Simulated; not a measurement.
Records of electronic-structure calculations.

```json
{"subject": "As chain started as a zigzag under tension and compression", "lattice_ang": [[9.0, 0.0, 0.0], [0.0, 7.5, 0.0], [0.0, 0.0, 4.4843]], "atoms": [["As", 0.453, 0.5, 0.0], ["As", 0.547, 0.5, 0.5]], "method": "DFT PBE, plane waves, PAW; relaxation at a fixed period (and 2 further levels or steps)", "program": "unnamed code", "settings_of_one_run": "stretch 1.3, cutoff 420 eV, 1×1×18 k-mesh, Fermi-Dirac occupations, smearing width 0.05 eV, collinear spin, starting moments 0.3 0.3 μB", "cost": "19 runs, 7.9 min in all on 4 threads of Arm Neoverse V1, shared host (the runs of this entry)", "notes": "In doubt: warnings of the run leave room for a lower electronic state (in some of the runs), so energies may not be the lowest and differences between runs may mislead. Values taken over the cell’s volume include its vacuum. The program’s warnings: seeded moment not kept.", "results": {"relaxed_cell_length": "3.449 Å", "conductance_at_period_x_0p88": "2.00 G₀", "conductance_at_period_x_1p0": "1.00 G₀", "conductance_at_period_x_1p13": "1.00 G₀", "conductance_at_period_x_1p3": "3.00 G₀", "absolute_moment_at_period_x_0p88": "0 μB", "absolute_moment_at_period_x_1p0": "0 μB", "absolute_moment_at_period_x_1p3": "0 μB"}}
```

[Logs are printed without paths, hosts, clocks, repeated set-up lines and the standing remarks that a program may print on its own settings, such as how far it seeks lower states.]

[Hosts, paths, dates, database ids (printed as entryN), source tags and the programs' standing remarks are cut or masked in the printed files.]
